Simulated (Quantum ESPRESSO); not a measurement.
# λ and ρ(T) of Ca (Fm-3m) from pw.x, ph.x and EPW, part 4 of 5

Aim: the electron–phonon coupling and the phonon-limited resistivity of Ca (Fm-3m), by Wannier interpolation to fine meshes.

Quantum ESPRESSO 7.5; DFT LDA, scalar-relativistic, plane waves, PseudoDojo 0.4.1 norm-conserving pseudopotentials.

So far, coupling constant λ: step 8 (coupling and Tc: fine k 20×20×20, q 10×10×10, width 0.15 …) 0.118. Also resistivity at 300 K (μΩ cm): step 9 (resistivity: fine k 24×24×24, q 12×12×12, adaptive width …) 20.1.

## 10. Coupling and Tc, input with a fault, fine q mesh 14×14×14, fine mesh 14×14×14

A variant of the settings follows.

File bad.in:

```
--
 &inputepw
    prefix='x',
    outdir='./tmp',
    dvscf_dir='./save',
    elph=.true.,
    etf_mem=1,
    nbndsub=9,
    bands_skipped='exclude_bands = 1-4',
    use_ws=.true.,
    vme='wannier',
    asr_typ='crystal',
    nk1=8,
    nk2=8,
    nk3=8,
    nq1=4,
    nq2=4,
    nq3=4,
    amass(1)=40.078,
    epwwrite=.false.,
    epwread=.true.,
    wannierize=.false.,
    nkf1=14,
    nkf2=14,
    nkf3=14,
    nqf1=14,
    nqf2=14,
    nqf3=14,
    mp_mesh_k=.true.,
    ephwrite=.true.,
    eliashberg=.true.,
    liso=.true.,
    limag=.true.,
    tc_linear=.true.,
    tc_linear_solver='lapack',
    fsthick=0.4,
    degaussw=0.6,
    degaussq=0.5,
    nqstep=500,
    muc=0.13,
    wscut=0.3,
    nsiter=500,
    nstemp=7,
    temps=0.5 1.0 2.0 4.0 8.0 16.0 32.0,
 /
```

On the command line:

```console
> OMP_NUM_THREADS=1 mpirun -n 8 epw.x -nk 8 -in bad.in > bad.out
```

Log:

```text
[banner, memory and clock lines left out]
``:oss/
                           `.+s+.     .+ys--yh+     `./ss+.
                          -sh//yy+`   +yy   +yy    -+h+-oyy
                          -yh- .oyy/.-sh.   .syo-.:sy-  /yh
                 `.-.`    `yh+   -oyyyo.     `/syys:    oys      `.`
               `/+ssys+-` `sh+      `                   oys`   .:osyo`
               -yh- ./syyooyo`                          .sys+/oyo--yh/
               `yy+    .-:-.                             `-/+/:`  -sh-
                /yh.                                              oys
          ``..---hho---------`   .---------..`      `.-----.`    -hd+---.
       `./osmNMMMMMMMMMMMMMMMs. +NNMMMMMMMMNNmh+.   yNMMMMMNm-  oNMMMMMNmo++:`
       +sy--/sdMMMhyyyyyyyNMMh- .oyNMMmyyyyyhNMMm+` -yMMMdyyo:` .oyyNMMNhs+syy`
       -yy/   /MMM+.`-+/``mMMy-   `mMMh:`````.dMMN:` `MMMy-`-dhhy```mMMy:``+hs
        -yy+` /MMMo:-mMM+`-oo/.    mMMh:     `dMMN/`  dMMm:`dMMMMy..MMMo-.+yo`
         .sys`/MMMMNNMMMs-         mMMmyooooymMMNo:   oMMM/sMMMMMM++MMN//oh:
          `sh+/MMMhyyMMMs- `-`     mMMMMMMMMMNmy+-`   -MMMhMMMsmMMmdMMd/yy+
    `-/+++oyy-/MMM+.`/hh/.`mNm:`   mMMd+/////:-.`      NMMMMMd/:NMMMMMy:/yyo/:.`
   +os+//:-..-oMMMo:--:::-/MMMo. .-mMMd+---`           hMMMMN+. oMMMMMo. `-+osyso:`
   syo     `mNMMMMMNNNNNNNNMMMo.oNNMMMMMNNNN:`         +MMMMs:`  dMMMN/`     ``:syo
   /yh`     :syyyyyyyyyyyyyyyy+.`+syyyyyyyyo:`         .oyys:`   .oyys:`        +yh
   -yh-        ````````````````    `````````              ``        ``          oys
   -+h/------------------------::::::::://////++++++++++++++++++++++///////::::/yd:
   shdddddddddddddddddddddddddddddhhhhhhhhyyyyyssssssssssssssssyyyyyyyhhhhhhhddddh`
 Lee, H., Poncé, S., Bushick, K., Hajinazar, S., Lafuente-Bartolome, J.,Leveillee, J.,
    Lian, C., Lihm, J., Macheda, F., Mori, H., Paudyal, H., Sio, W., Tiwari, S.,
 Zacharias, M., Zhang, X., Bonini, N., Kioupakis, E., Margine, E.R., and Giustino F.,
                                                     npj Comput Mater 9, 156 (2023)
     Program EPW v.6.0
 %%%%%%%%%%%%%%%%%%%%%%%%%%%%%%%%%%%%%%%%%%%%%%%%%%%%%%%%%%%%%%%%%%%%%%%%%%%%%%
     Error in routine readin (1):
      degaussw too close to fsthick
 %%%%%%%%%%%%%%%%%%%%%%%%%%%%%%%%%%%%%%%%%%%%%%%%%%%%%%%%%%%%%%%%%%%%%%%%%%%%%%
     stopping ...
MPI_ABORT was invoked on rank 0 in communicator MPI_COMM_WORLD
  Proc: [[6344,1],0]
  Errorcode: 1
You may or may not see output from other processes, depending on
exactly when Open MPI kills them.
prterun has exited due to process rank 0 with PID 0 on node (host) calling
"abort". This may have caused other processes in the application to be
terminated by signals sent by prterun (as reported here).
```

Wall time 0.56 s (8 MPI ranks of Arm Neoverse N1, shared host).

The input was rejected at the start.

The program's message: “Error in routine readin (1): degaussw too close to fsthick”

The fault put into the input: a delta width larger than the window.

## 11. Resistivity: fine k 32×32×32, q 16×16×16, adaptive width, window 0.32 eV

At these temperatures only states within a few k_B T of the Fermi level carry current, so the mesh must be dense; it is refined.

File bte-2.in:

```
--
 &inputepw
    prefix='x',
    outdir='./tmp',
    dvscf_dir='./save',
    elph=.true.,
    etf_mem=1,
    nbndsub=9,
    bands_skipped='exclude_bands = 1-4',
    use_ws=.true.,
    vme='wannier',
    asr_typ='crystal',
    nk1=8,
    nk2=8,
    nk3=8,
    nq1=4,
    nq2=4,
    nq3=4,
    amass(1)=40.078,
    epwwrite=.false.,
    epwread=.true.,
    wannierize=.false.,
    nkf1=32,
    nkf2=32,
    nkf3=32,
    nqf1=16,
    nqf2=16,
    nqf3=16,
    mp_mesh_k=.true.,
    scattering=.true.,
    iterative_bte=.true.,
    epmatkqread=.false.,
    assume_metal=.true.,
    int_mob=.false.,
    carrier=.false.,
    ngaussw=-99,
    mob_maxiter=200,
    broyden_beta=0.7,
    fsthick=0.32,
    degaussw=0.0,
    nstemp=6,
    temps=150 200 273 300 400 500,
    restart=.false.,
    selecqread=.false.,
 /
```

On the command line:

```console
> OMP_NUM_THREADS=1 mpirun -n 8 epw.x -nk 8 -in bte-2.in > bte-2.out
```

Log:

```text
[the first part of the log is left out]
     =============================================================================================
     Start solving iterative Boltzmann Transport Equation
     =============================================================================================
     Iteration number:         1
     =============================================================================================
       Temp     Fermi        DOS        Population SR                 Conductivity
        [K]      [eV]    [states/Ry] [carriers per cell]               [Ohm.cm]^-1
     =============================================================================================
      150.000   5.5789   0.13366E+02   0.00000E+00    0.908910E+05   -0.771549E-13   -0.771549E-13
                                       0.26437E-14   -0.248887E-14    0.908910E+05    0.122172E-11
                                      -0.14676E-14    0.156176E-12    0.850882E-12    0.908910E+05
      200.000   5.5794   0.15578E+02  -0.88818E-15    0.724614E+05    0.447996E-13   -0.995547E-14
                                       0.14988E-14   -0.647106E-13    0.724614E+05   -0.465885E-13
                                      -0.54748E-14    0.497774E-14   -0.206576E-12    0.724614E+05
      273.000   5.5797   0.17139E+02  -0.44409E-15    0.577906E+05   -0.199498E-13    0.493885E-14
                                       0.29005E-14    0.596939E-13    0.577906E+05   -0.557506E-12
                                      -0.32613E-14    0.991658E-14    0.140621E-12    0.577906E+05
      300.000   5.5798   0.17364E+02   0.00000E+00    0.541740E+05    0.273775E-13   -0.223998E-13
                                       0.58981E-14    0.647106E-13    0.541740E+05    0.273853E-12
                                       0.99920E-15   -0.497774E-14    0.822104E-13    0.541740E+05
      400.000   5.5797   0.17184E+02   0.22204E-15    0.450875E+05    0.388886E-16   -0.991658E-14
                                       0.31919E-15   -0.323164E-13    0.450875E+05    0.274864E-12
                                       0.15404E-14   -0.244998E-14    0.547551E-13    0.450875E+05
      500.000   5.5794   0.15749E+02  -0.11102E-15    0.398118E+05    0.149332E-13    0.995547E-14
                                       0.88818E-15    0.000000E+00    0.398118E+05    0.120166E-12
                                      -0.37470E-15    0.248887E-14    0.143810E-12    0.398118E+05
                                                      0.908910E+05    Max error
     [...]
     Iteration number:        22
     =============================================================================================
       Temp     Fermi        DOS        Population SR                 Conductivity
        [K]      [eV]    [states/Ry] [carriers per cell]               [Ohm.cm]^-1
     =============================================================================================
      150.000   5.5789   0.13366E+02   0.88818E-15    0.934156E+05    0.472690E-13   -0.317525E-13
                                      -0.10686E-13    0.495829E-14    0.934156E+05   -0.379552E-13
                                      -0.14017E-14   -0.499718E-14    0.575356E-12    0.934156E+05
      200.000   5.5794   0.15578E+02  -0.88818E-15    0.744792E+05   -0.377219E-14    0.634661E-13
                                       0.55511E-15   -0.124443E-12    0.744792E+05   -0.109432E-12
                                      -0.39205E-14   -0.298664E-13   -0.267553E-13    0.744792E+05
      273.000   5.5797   0.17139E+02   0.00000E+00    0.594079E+05   -0.199498E-13   -0.388886E-16
                                       0.20817E-14    0.298275E-13    0.594079E+05   -0.146765E-12
                                      -0.16098E-14   -0.999436E-14   -0.368275E-12    0.594079E+05
      300.000   5.5798   0.17364E+02   0.44409E-15    0.556924E+05   -0.373719E-13   -0.572828E-13
                                      -0.83267E-15   -0.871493E-13    0.556924E+05    0.209220E-12
                                      -0.12490E-14    0.671605E-13    0.298897E-12    0.556924E+05
      400.000   5.5797   0.17184E+02  -0.22204E-15    0.463544E+05    0.497774E-14   -0.124443E-13
                                      -0.31086E-14    0.298664E-13    0.463544E+05    0.881993E-13
                                      -0.13184E-14    0.174221E-13   -0.292286E-12    0.463544E+05
      500.000   5.5794   0.15749E+02   0.22204E-15    0.409263E+05    0.999436E-14   -0.223609E-13
                                      -0.87430E-15   -0.173832E-13    0.409263E+05   -0.135099E-12
                                      -0.45797E-15    0.547940E-13   -0.147465E-12    0.409263E+05
                                                      0.668988E-06    Max error
```

Elapsed: 9 min, on 8 MPI ranks.

This step gave:

| Item | Value |
| --- | --- |
| resistivity at 300 K | 17.96 μΩ cm |

Resistivity, by row:

```
T (K)  rho_xx (μΩ cm)  rho_yy  rho_zz  relaxation-time approximation, mean of the axes (μΩ cm)
  150            10.7    10.7    10.7                                                    9.906
  200           13.43   13.43   13.43                                                    12.48
  273           16.83   16.83   16.83                                                    15.75
  300           17.96   17.96   17.96                                                    16.85
  400           21.57   21.57   21.57                                                    20.45
  500           24.43   24.43   24.43                                                    23.42
```

ρ(300 K) = 18.0 μΩ cm, against 20.1 before (-10 %); the relaxation-time start gave 16.8.

## 12. Coupling and Tc: fine k 32×32×32, q 16×16×16, width 0.1 eV, window 0.41 eV

The sum is repeated with other meshes, delta width and window to test it.

File a2f-2.in:

```
--
 &inputepw
    prefix='x',
    outdir='./tmp',
    dvscf_dir='./save',
    elph=.true.,
    etf_mem=1,
    nbndsub=9,
    bands_skipped='exclude_bands = 1-4',
    use_ws=.true.,
    vme='wannier',
    asr_typ='crystal',
    nk1=8,
    nk2=8,
    nk3=8,
    nq1=4,
    nq2=4,
    nq3=4,
    amass(1)=40.078,
    epwwrite=.false.,
    epwread=.true.,
    wannierize=.false.,
    nkf1=32,
    nkf2=32,
    nkf3=32,
    nqf1=16,
    nqf2=16,
    nqf3=16,
    mp_mesh_k=.true.,
    ephwrite=.true.,
    eliashberg=.true.,
    liso=.true.,
    limag=.true.,
    tc_linear=.true.,
    tc_linear_solver='lapack',
    fsthick=0.41,
    degaussw=0.1,
    degaussq=0.5,
    nqstep=500,
    muc=0.13,
    wscut=0.3,
    nsiter=500,
    nstemp=7,
    temps=0.5 1.0 2.0 4.0 8.0 16.0 32.0,
 /
```

On the command line:

```console
> OMP_NUM_THREADS=1 mpirun -n 8 epw.x -nk 8 -in a2f-2.in > a2f-2.out
```

Log:

```text
[the first part of the log is left out]
                  Fermi level (eV) =    0.558040371606393D+01
     DOS(states/spin/eV/Unit Cell) =    0.922022825286129D+00
            Electron smearing (eV) =    0.100000000000000D+00
                 Fermi window (eV) =    0.410000000000000D+00
     Finish writing .ephmat files
     ===================================================================
     Memory usage:  VmHWM =        48Mb
                   VmPeak =       524Mb
     ===================================================================
     Finish writing dos file x.dos
     Finish writing phdos files x.phdos and x.phdos_proj
     ===================================================================
     Solve isotropic Eliashberg equations
     ===================================================================
     Finish reading freq file
                  Fermi level (eV) =     5.5804037161E+00
     DOS(states/spin/eV/Unit Cell) =     9.2202282529E-01
            Electron smearing (eV) =     1.0000000000E-01
                 Fermi window (eV) =     4.1000000000E-01
     Nr irreducible k-points within the Fermi shell =       305 out of       897
           2 bands within the Fermi window
     Finish reading egnv file
     Max nr of q-points =      1496
     Finish reading ikmap files
     Start reading .ephmat files
     Finish reading .ephmat files
     a2f file is not found to estimate initial gap: calculating a2f files
     Finish reading a2f file
     Electron-phonon coupling strength =    0.1254162
     Estimated Tc using McMillan expression = ******** K for muc =   0.1300
     Estimated Tc using Allen-Dynes modified McMillan expression = ******** K
     Estimated Tc using SISSO machine learning model = ******** K
     Estimated w_log =  10.5179 meV
     Estimated BCS superconducting gap using McMillan Tc = ******** meV
     Start: Solving (isotropic) linearized Eliashberg equation with solver = lapack
     For the first Temp.    0.50  K
       Total number of frequency points nsiw(     1) =   1108
       Cutoff frequency wscut =     0.3001
     Superconducting transition temp. Tc is the one which has Max. eigenvalue close to 1
      -----------------------------------------------------------------
             Temp.       Max.         nsiw     wscut    Nr. of iters
             (K)       eigenvalue    (itemp)   (eV)      to Converge
      -----------------------------------------------------------------
             0.50      0.1927453     1108      0.3001        1
             1.00      0.1648348      554      0.3002        1
             2.00      0.1356264      277      0.3005        1
             4.00      0.1052976      139      0.3021        1
             8.00      0.0740557       69      0.3010        1
            16.00      0.0442587       35      0.3075        1
            32.00      0.0189250       17      0.3032        1
      -----------------------------------------------------------------
     Finish: Solving (isotropic) linearized Eliashberg equation
```

It took 11 min on 8 MPI ranks.

This step gave:

| Property | Result |
| --- | --- |
| coupling constant λ | 0.1254 |
| log mean phonon energy ħω_log | 10.52 meV |
| density of states at the Fermi level | 0.9220 states/eV a spin and cell |
| Fermi level on the fine mesh | 5.580 eV |

The a2F by phonon energy; read off at these points:

phonon energy (meV), a2F and a bar:
```
      1.0      0.001 
      2.0      0.003 
      3.0      0.010 ##
      4.0      0.011 ##
      5.0      0.017 ###
      6.0      0.015 ###
      7.0      0.018 ###
      8.0      0.017 ###
      9.0      0.017 ###
     10.0      0.026 #####
     11.0      0.031 ######
     12.0      0.037 #######
     13.0      0.034 ######
     14.0      0.040 #######
     15.0      0.037 #######
     16.0      0.045 ########
     17.0      0.058 ###########
     18.0      0.091 #################
     19.0      0.108 ####################
     19.8      0.164 ##############################
     20.0      0.164 ##############################
     21.0      0.020 ####
     22.0      0.004 #
     23.0      0.000 
     24.0      0.000
```

Tc lies where the eigenvalue is 1; mu* = 0.13. Eigenvalue against temperature:

```
T (K)  largest eigenvalue of the linearised gap equation
  0.5                                             0.1927
    1                                             0.1648
    2                                             0.1356
    4                                             0.1053
    8                                            0.07406
   16                                            0.04426
   32                                            0.01893
```

λ = 0.125 and ħω_log = 10.5 meV, against 0.118 and 10.7 with fine k 20×20×20, q 10×10×10, width 0.15 eV (+6 % in λ). λ lies under μ*(1 + 0.62 λ), so McMillan's formula has no transition, whatever the log prints for it. The eigenvalue stays under 1 down to 0.5 K.

[end of part 4 of 5]

[The logs of pw.x and epw.x are selected lines.]

[Logs are printed without paths, hosts, clocks, repeated set-up lines and the standing remarks that a program may print on its own settings, such as how far it seeks lower states.]

[Hosts, paths, dates, database ids (printed as entryN), source tags and the programs' standing remarks are cut or masked in the printed files.]
